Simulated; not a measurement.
MoS2/WS2 (heterobilayer), computed twice by G0W0.

The cell holds 6 atoms: 1 Mo, 4 S and 1 W. Cell: a = 3.119 Å, b = 3.119 Å, c = 41.100 Å, α = 90.0°, β = 90.0°, γ = 120.0°. Regions: layer 1 (MoS2), 3 atoms (1 Mo and 2 S); layer 2 (WS2), 3 atoms (1 W and 2 S). Vacuum lies along c.

```xyz
6
Lattice="3.1191 0.0000 0.0000 -1.5596 2.7012 0.0000 0.0000 0.0000 41.1000" Properties=species:S:1:pos:R:3
Mo    0.0000    1.8008   17.6288
S     1.5596    0.9004   19.1871
S     1.5596    0.9004   16.0655
W     1.5596    0.9004   23.4614
S     0.0000    0.0000   25.0345
S     0.0000    0.0000   21.8896
```

The structure was relaxed with PBEsol-D3(BJ). The runs that relaxed it are not among those shown. Spin-orbit coupling is left out unless a run names it. PAW set soft_1, made with PBE.

The first (start PBEsol, 9×9×1 mesh, 671 empty bands, screening to 90 eV; 1 × NVIDIA H100 80GB HBM3 (shared by 6 runs) with 3 threads of AMD EPYC 7R13 (Zen 3), shared host) gave, on its mesh: starting gap 1.18 eV, G0W0 gap 1.81 eV, mean of 1 + 4πα/V (set by the cell height) 3.74, 2.4 min.

The second gave: starting gap 1.18 eV, G0W0 gap 1.74 eV, mean of 1 + 4πα/V (set by the cell height) 3.79, 62 s.

**Question.** What was changed in the input? Choose among start, files, mesh, bands and cutoff, frequency model or another key.

Changed: empty bands from 671 to 278 and screening cutoff (eV) from 90.0 to 50. The starting gap stayed, which rules out the functional and points to the GW step. Other changes could give like numbers; this is the one that was made.

Limits: not at the basis limit; coarse mesh for a sheet; no spin-orbit coupling.

[Paths, hosts, dates, memory and timing lines, banners, echoed tables and standing remarks are left out of the program output.]

[Logs are printed without paths, hosts, clocks, repeated set-up lines and the standing remarks that a program may print on its own settings, such as how far it seeks lower states.]

[Runs of the session that timed out or met a known fault of the program may be left out.]

[Cells called generated may have been cut or substituted from an entry of the Crystallography Open Database or the Materials Project.]

[Hosts, paths, dates, database ids (printed as entryN), source tags and the programs' standing remarks are cut or masked in the printed files.]
